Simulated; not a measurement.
# A ladder of settings on twisted graphene monolayer on bilayer, 21.79° (42 atoms), part 2 of 3

One fixed geometry of twisted graphene monolayer on bilayer, 21.79° (42 atoms) is solved on a ladder of settings.

Kohn-Sham DFT, PBE+D4, PAW (set soft_2), plane waves.

The cell: 42 C. The cell is under 6 Å thick along two periodic directions. Beside vacuum, support functions can miss their usual error bounds without a warning.

So far. Step 4 (Functional BLYP+D4): Forces differ from the reference by 14 meV/Å r.m.s. Step 5 (Cutoff 500 eV): Forces differ from the reference by 0.098 meV/Å r.m.s.; the energy by -2.7 meV/atom.

## Step 6: Support functions medium

The cell is solved in localised support functions. The level medium gives here a grid of 30×30×96 points and a radius of 3.48 Å.

This step: Kohn-Sham DFT, PBE+D4, PAW (set soft_2), localised support functions (medium).

The input, input.yaml:

```yaml
crystal:
  lattice:
    - [6.5085, 0.0, 0.0]
    - [-3.25425, 5.63653, 0.0]
    - [0.0, 0.0, 20.69]
  atoms:
    [... the 42 atom lines of step 2 ...]
kpoints:
  mp_grid: { grid: [3, 3, 1] }
hamiltonian:
  xc: pbe
  dispersion: d4
scf:
  occupations: { method: fermi_dirac, width: 0.025 }
  eigensolver: { kind: { support_functions: { accuracy: medium } } }
  mixing: { beta: 0.4 }
  max_iter: 150
output:
  forces: true
  eigenvalues: true
```

On the command line:

```sh
$ dft run input.yaml --threads 4 --pin off --max-ram 8192MiB --backend cpu --events-out ev --progress --plain --runs-dir out
```

Numbers of over 12 decimals in the logs are rounded to 6 here.

Output:

```text
Warning: scf.eigensolver.kind.support_functions: disabling space-group detection — the functions' gradient is summed over unrotated k-points, so no spatial operation reduces the k-mesh or symmetrises the density; time reversal is kept, so that k and −k are solved as one point where they differ and the mesh holds both, and exact exchange and, on two spinor components, a DFT+U term hold to it where the run has them: [...]
settings of this run that can trade accuracy for cost: scf.eigensolver.kind.support_functions [...]
[...]
Crystal: 42 atoms, lattice volume = 759.020 Å³
Basis set: ecut = 420 eV, 14793 PW (Γ), exchange–correlation on 90×90×288 points (8 copies of the dense FFT grid, shifted against one another)
Bands: 101, of which v1, the nominal top of the filled ones, is band 84 counted from 1 (83 counted from 0)
Symmetry: 1 space group operations
k-points: 5 of 9 (time reversal used)
[...]
Eigensolver: Support functions (medium, 30×30×96 points, laid for a spacing of at most 0.228497 Å, radius 3.476600 Å, 21 sites without an atom, 1 species' potentials softened for the grid, 1 wholly corrected for its errors in the mean over positions, 1 with the egg-box correction, energy correction by stochastic trace)
[...]
SCF iter   1: F=—  HF=-10554.448848 eV  |F-HF|=—  |Δ(HF+E_count)|=         —  Δρ=7.49e-2  dr2=4.12e1  ethr=1.00e-1
[...]
SCF iter  11: F=—  HF=-10545.292577 eV  |F-HF|=—  |Δ(HF+E_count)|=   3.21e-4  Δρ=8.91e-6  dr2=1.17e-6  ethr=2.24e-9  κ⁻¹=4.8e-8(r=7)
SCF iter  12: F=-10545.292579 eV  HF=-10545.292575 eV  |F-HF|=4.40e-6  |Δ(HF+E_count)|=   2.16e-6  Δρ=6.58e-6  dr2=4.48e-7  ethr=6.95e-10
SCF 1 converged in 12 iterations: F = -10545.295387 eV  dr2 = 4.48e-7
[...]
SCF converged after 12 iterations
Stability not checked: this state was not tested for a lower state beside it, because the mixer in use, unlike msr1, does not test its closes by its own steps (another_mixer; see scf.mixing.algorithm and scf.lower_state_search)
Free energy (F): -10545.295387 eV
[...]
Internal energy: -10545.264601 eV  (E = F + TS)
E sigma→0 (E₀):  -10545.279994 eV
Entropy (-TS):   -0.030786 eV (-0.733 meV/atom)
Fermi energy:    1.227540 eV
[...]
Σ components = -10545.295387   (vs F -10545.295387, Δ=0.00e0)
--- Forces (eV/Å), atoms counted from 1 ---
  atom   1  C     -0.00100768    -0.00120916    -0.01963194
  atom   2  C     -0.00100114    -0.00056530     0.05541958
  atom   3  C      0.00191226    -0.00141139    -0.01931464
  atom   4  C      0.00138121     0.00105081     0.05460952
[...]
atom  42  C      0.02067671    -0.00202810     0.00130537
  max |Σ_I F_I| component: 1.51e-3 eV/Å
--- Band table (eV; the first three rows and the last of 5) ---
[...]
```

Wall time 35 s (4 threads of Intel Xeon 6975P-C (Granite Rapids), shared host); peak memory 1.7 GiB; 2.2 min of CPU time.

The program notes that the band table was not solved further than the SCF left it and it switched symmetry off.

Keys that differ from the reference: support_functions.accuracy = "medium", scf.max_iter = 150 and scf.mixing.beta = 0.4.

Forces differ from the reference by 0.69 meV/Å r.m.s.; the energy by -3.8 meV/atom. It took 35 s and 12 cycles; the reference's time can't be set against it, since the two runs asked for unlike analyses.

## Step 7: Dispersion D3(BJ)+ATM

One dispersion term is swapped for another; the reference holds D4. Such a term doesn't depend on the density, so the levels stay.

This step: Kohn-Sham DFT, PBE+D3(BJ) with three-body term, PAW (set soft_2), plane waves.

input.yaml, the sections that differ from step 6:

```yaml
hamiltonian:
  xc: pbe
  dispersion: d3bjatm
scf:
  occupations: { method: fermi_dirac, width: 0.025 }
output:
  forces: true
  populations: true
  dos:
    method: { smearing: { sigma: 0.15 } }
    de: 0.1
    projected:
      site_lists:
        C: [C]
        layer_1: [0, 1, 2, 3, 4, 5, 6, 7, 8, 9, 10, 11, 12, 13]
        layer_2: [14, 15, 16, 17, 18, 19, 20, 21, 22, 23, 24, 25, 26, 27]
        layer_3: [28, 29, 30, 31, 32, 33, 34, 35, 36, 37, 38, 39, 40, 41]
  eigenvalues: true
# crystal, kpoints: as in step 6
```

Output:

```text
[...]
Crystal: 42 atoms, lattice volume = 759.020 Å³
Basis set: ecut = 420 eV, 14793 PW (Γ), exchange–correlation on 90×90×288 points (8 copies of the dense FFT grid, shifted against one another)
Bands: 126, of which v1, the nominal top of the filled ones, is band 84 counted from 1 (83 counted from 0)
Symmetry: 3 space group operations
[...]
k-points: 3 of 9 (time reversal used)
[...]
SCF iter   1: F=—  HF=-10544.083812 eV  |F-HF|=—  |Δ(HF+E_count)|=         —  Δρ=2.63e-3  dr2=1.13e-1  ethr=1.77e-3  ⟨swp⟩=12.0  Hψ=2583  notcnv=0  defer=59
[...]
SCF iter   9: F=—  HF=-10544.085116 eV  |F-HF|=—  |Δ(HF+E_count)|=   7.74e-7  Δρ=4.33e-6  dr2=2.97e-7  ethr=6.23e-10  ⟨swp⟩=2.3  Hψ=399  notcnv=0  defer=97
SCF iter  10: F=-10544.085117 eV  HF=-10544.085117 eV  |F-HF|=1.60e-7  |Δ(HF+E_count)|=   3.67e-7  Δρ=1.82e-6  dr2=4.31e-8  ethr=5.95e-11  ⟨swp⟩=24.3  Hψ=2999  notcnv=0
SCF 1 converged in 10 iterations: F = -10544.085117 eV  dr2 = 4.31e-8
[...]
SCF converged after 10 iterations
Free energy (F): -10544.085117 eV
[...]
Internal energy: -10544.054330 eV  (E = F + TS)
E sigma→0 (E₀):  -10544.069724 eV
Entropy (-TS):   -0.030787 eV (-0.733 meV/atom)
Fermi energy:    1.227848 eV
[...]
Σ components = -10544.085117   (vs F -10544.085117, Δ=0.00e0)
--- Forces (eV/Å), atoms counted from 1 ---
  atom   1  C     -0.00097297    -0.00081445    -0.03038858
  atom   2  C     -0.00130004    -0.00075950     0.04479478
  atom   3  C      0.00000000     0.00000000    -0.02996673
  atom   4  C      0.00165094     0.00015152     0.04397062
[...]
atom  42  C      0.02032298    -0.00271348     0.01147795
  max |Σ_I F_I| component: 2.54e-5 eV/Å
--- Band table (eV) ---
[...]
--- Löwdin populations: 42 sites ---
  site symbol       q [e]
     0      C      3.9614
     1      C      3.9594
     2      C      3.9614
[...]
41      C      3.9602
  spilling = 0.009394 (of n_electrons = 168.000000)
```

It took 6.5 s on 4 threads; peak memory 1.5 GiB; 24 s of CPU time.

Forces differ from the reference by 5.1 meV/Å r.m.s.

## Step 8: Cutoff 250 eV

A lower cutoff means fewer plane waves; the question is what that does to the forces. It goes from 420 to 250 eV.

This step: Kohn-Sham DFT, PBE+D4, PAW (set soft_2), plane waves.

Changes to input.yaml since step 7:

```diff
@@ -11,3 +11,3 @@
   xc: pbe
-  dispersion: d3bjatm
+  dispersion: d4
 scf:
@@ -16,5 +16,5 @@
   forces: true
-  populations: true
+  populations: intrinsic
   dos:
-    method: { smearing: { sigma: 0.15 } }
+    method: { smearing: { sigma: 0.08 } }
     de: 0.1
@@ -27 +27,3 @@
   eigenvalues: true
+basis:
+  ecutwfc: "250 eV"
```

Output:

```text
[...]
Warning: basis.ecutwfc = 250 eV is below the records' recommended 420 eV, and the density's cutoff is lower with it unless basis.ecutrho_ratio is high enough to keep the records' density cutoff: compare with a run at a higher cutoff
[...]
Crystal: 42 atoms, lattice volume = 759.020 Å³
Basis set: ecut = 250 eV, 6899 PW (Γ), exchange–correlation on 72×72×216 points (8 copies of the dense FFT grid, shifted against one another)
Bands: 126, of which v1, the nominal top of the filled ones, is band 84 counted from 1 (83 counted from 0)
Symmetry: 3 space group operations
[...]
k-points: 3 of 9 (time reversal used)
[...]
SCF iter   1: F=—  HF=-10523.404471 eV  |F-HF|=—  |Δ(HF+E_count)|=         —  Δρ=1.70e-2  dr2=6.00e-1  ethr=1.77e-3  ⟨swp⟩=11.3  Hψ=2515  notcnv=0  defer=65
[...]
SCF iter  11: F=-10523.510891 eV  HF=-10523.510891 eV  |F-HF|=1.69e-7  |Δ(HF+E_count)|=   8.26e-7  Δρ=1.90e-6  dr2=8.44e-8  ethr=5.95e-11  ⟨swp⟩=7.0  Hψ=1502  notcnv=0
SCF 1 converged in 11 iterations: F = -10523.510891 eV  dr2 = 8.44e-8
[...]
SCF converged after 11 iterations
Free energy (F): -10523.510891 eV
[...]
Internal energy: -10523.480176 eV  (E = F + TS)
E sigma→0 (E₀):  -10523.495533 eV
Entropy (-TS):   -0.030715 eV (-0.731 meV/atom)
Fermi energy:    1.261469 eV
[...]
--- Forces (eV/Å), atoms counted from 1 ---
  atom   1  C     -0.00054751    -0.00098282     0.00186342
  atom   2  C     -0.00137207    -0.00005353     0.05635443
  atom   3  C      0.00000000     0.00000000     0.00329935
  atom   4  C      0.00189466     0.00004812     0.05586831
  atom   5  C      0.00126072    -0.00110029     0.00147205
  atom   6  C     -0.00098901     0.00161677     0.05586831
  atom   7  C     -0.00158324    -0.00054167     0.00147205
  atom   8  C     -0.00000000    -0.00000000     0.05727121
  atom   9  C      0.00112490     0.00001726     0.00186342
  atom  10  C      0.00063968     0.00121502     0.05635443
  atom  11  C      0.00032252     0.00164196     0.00147205
  atom  12  C      0.00073240    -0.00116148     0.05635443
  atom  13  C     -0.00057739     0.00096556     0.00186342
  atom  14  C     -0.00090566    -0.00166489     0.05586831
[...]
atom  41  C     -0.00850857     0.00010432     0.00013898
  atom  42  C      0.01908400    -0.00356801     0.00143416
  max |Σ_I F_I| component: 1.46e-4 eV/Å
--- Band table (eV) ---
[...]
--- intrinsic populations: 42 sites ---
  site symbol       q [e]
     0      C      4.0003
     1      C      3.9984
     2      C      4.0003
[...]
41      C      3.9993
  spilling = 0.000000 (of n_electrons = 168.000000)
```

The job ended after 3.6 s (4 threads; peak memory 0.89 GiB; 13 s of CPU time).

The program notes that the cutoff lies under the one recommended for these potentials.

Forces differ from the reference by 7.3 meV/Å r.m.s.; the energy by +515 meV/atom. The setting is coarser than the default on purpose.

## Step 9: Cost against change

Each row is set against the plane-wave reference (Kohn-Sham DFT, PBE+D4, PAW (set soft_2), plane waves; r.m.s. force component 0.0217 eV/Å). Energies are set beside the reference only for runs with its functional, potentials and electron count. Times are for 4 threads of Intel Xeon 6975P-C (Granite Rapids), shared host. The reference's time includes the DOS, ELF and grids, which some other runs skip.

```
                        run  Δ force, r.m.s. (meV/Å)  Δ energy (meV/atom)  cycles   time  host memory (GiB)
                  reference                        -                    -      10  6.7 s                1.5
own harder PAW set (820 eV)                    0.125                    -      15   22 s                3.4
         functional BLYP+D4                     13.6                    -      11  6.9 s                1.5
              cutoff 500 eV                    0.098                -2.70      10  8.6 s                1.8
   support functions medium                    0.687                -3.76      12   35 s                1.7
      dispersion D3(BJ)+ATM                     5.13                    -      10  6.5 s                1.5
              cutoff 250 eV                     7.34                  515      11  3.6 s               0.89
```

## Step 10: What the reference run shows

With the settings judged, the reference run is read for its physics.

Length of the force by element:

```
element  coordination  atoms  mean length of the force (eV/Å)  spread   least    most
      C           all     42                           0.0317  0.0201  0.0023  0.0685
```

Intrinsic-atomic-orbital charges by element:

```
element  coordination  atoms  mean charge (e)  spread    least    most
      C           all     42                0  0.0012  -0.0029  0.0016
```

By region:

```
 region  atoms  mean length of the force (eV/Å)  net charge (e)
layer 1     14                            0.038            0.01
layer 2     14                            0.042           -0.01
layer 3     14                            0.015               0
```

States in the cell by windows of 1 eV, zero at the Fermi level; the larger projections on atomic orbitals stand beside the total:

```
from (eV)  to (eV)  total   C p  layer 2  layer 1  layer 3  C s
      -10       -9    9.4   7.6      3.1      3.1      3.1  1.7
       -9       -8    7.5   6.3      2.6      2.4      2.5  1.2
       -8       -7   12.8  11.6      3.8      4.5      4.3  1.0
       -7       -6   19.8  18.6      6.9      6.3      6.4  1.0
       -6       -5   14.6  14.4      5.3      4.6      4.6  0.1
       -5       -4   13.7  13.3      4.2      4.7      4.7  0.3
       -4       -3   10.3  10.3      3.7      3.4      3.3  0.0
       -3       -2    9.9   9.9      2.9      3.3      3.7  0.0
       -2       -1    4.7   4.7      1.7      1.6      1.4  0.0
       -1        0    1.4   1.4      0.5      0.4      0.5  0.0
        0        1    1.3   1.3      0.4      0.4      0.4  0.0
        1        2    5.1   4.9      1.6      1.9      1.4  0.0
        2        3   10.9  10.5      3.5      3.2      3.8  0.0
        3        4    3.2   1.8      0.6      0.6      0.6  0.0
        4        5    7.5   4.5      1.4      1.5      1.6  0.0
```

Between -20 and -10 eV lie 64 more states.

The levels nearest the highest filled one (over half full), pooled over k-points and spins:

```
level less the highest filled one (eV)  occupation
                                 -1.99           2
                                 -1.90           2
                                 -1.68           2
                                 -1.37           2
                                -0.310           2
                                     0        1.05
                                 0.003       0.991
                                 0.003       0.991
                                0.0041       0.968
                                 0.331           0
                                  1.33           0
                                  1.47           0
```

Planar average of the electrostatic potential energy along the normal, with the Fermi level as zero, after a running mean with a triangular window 4 Å wide at its base:

```
height (Å)  potential energy (eV)
       0.0                   4.27
       0.6                   4.27
       1.1                   4.26
       1.7                   4.26
       2.3                   4.26
       2.9                   4.26
       3.6                   4.24
       4.2                   4.11
       4.7                   3.22
       5.3                   0.37
       5.9                  -3.50
       6.5                  -7.18
       7.0                  -8.68
       7.6                  -6.41
       8.2                  -3.67
       8.8                  -2.99
       9.3                  -4.59
       9.9                  -7.62
      10.6                  -8.13
      11.2                  -5.19
      11.8                  -3.10
      12.4                  -3.28
      12.9                  -5.68
      13.5                  -8.42
      14.1                  -7.81
      14.7                  -4.36
      15.2                  -0.45
      15.8                   2.77
      16.4                   4.05
      17.0                   4.24
      17.7                   4.27
      18.2                   4.27
      18.8                   4.27
      19.4                   4.27
      20.0                   4.27
      20.5                   4.27
```

(Continued in part 3 of 3.)

[Logs are printed without paths, hosts, clocks, repeated set-up lines and the standing remarks that a program may print on its own settings, such as how far it seeks lower states.]

[Hosts, paths, dates, database ids (printed as entryN), source tags and the programs' standing remarks are cut or masked in the printed files.]
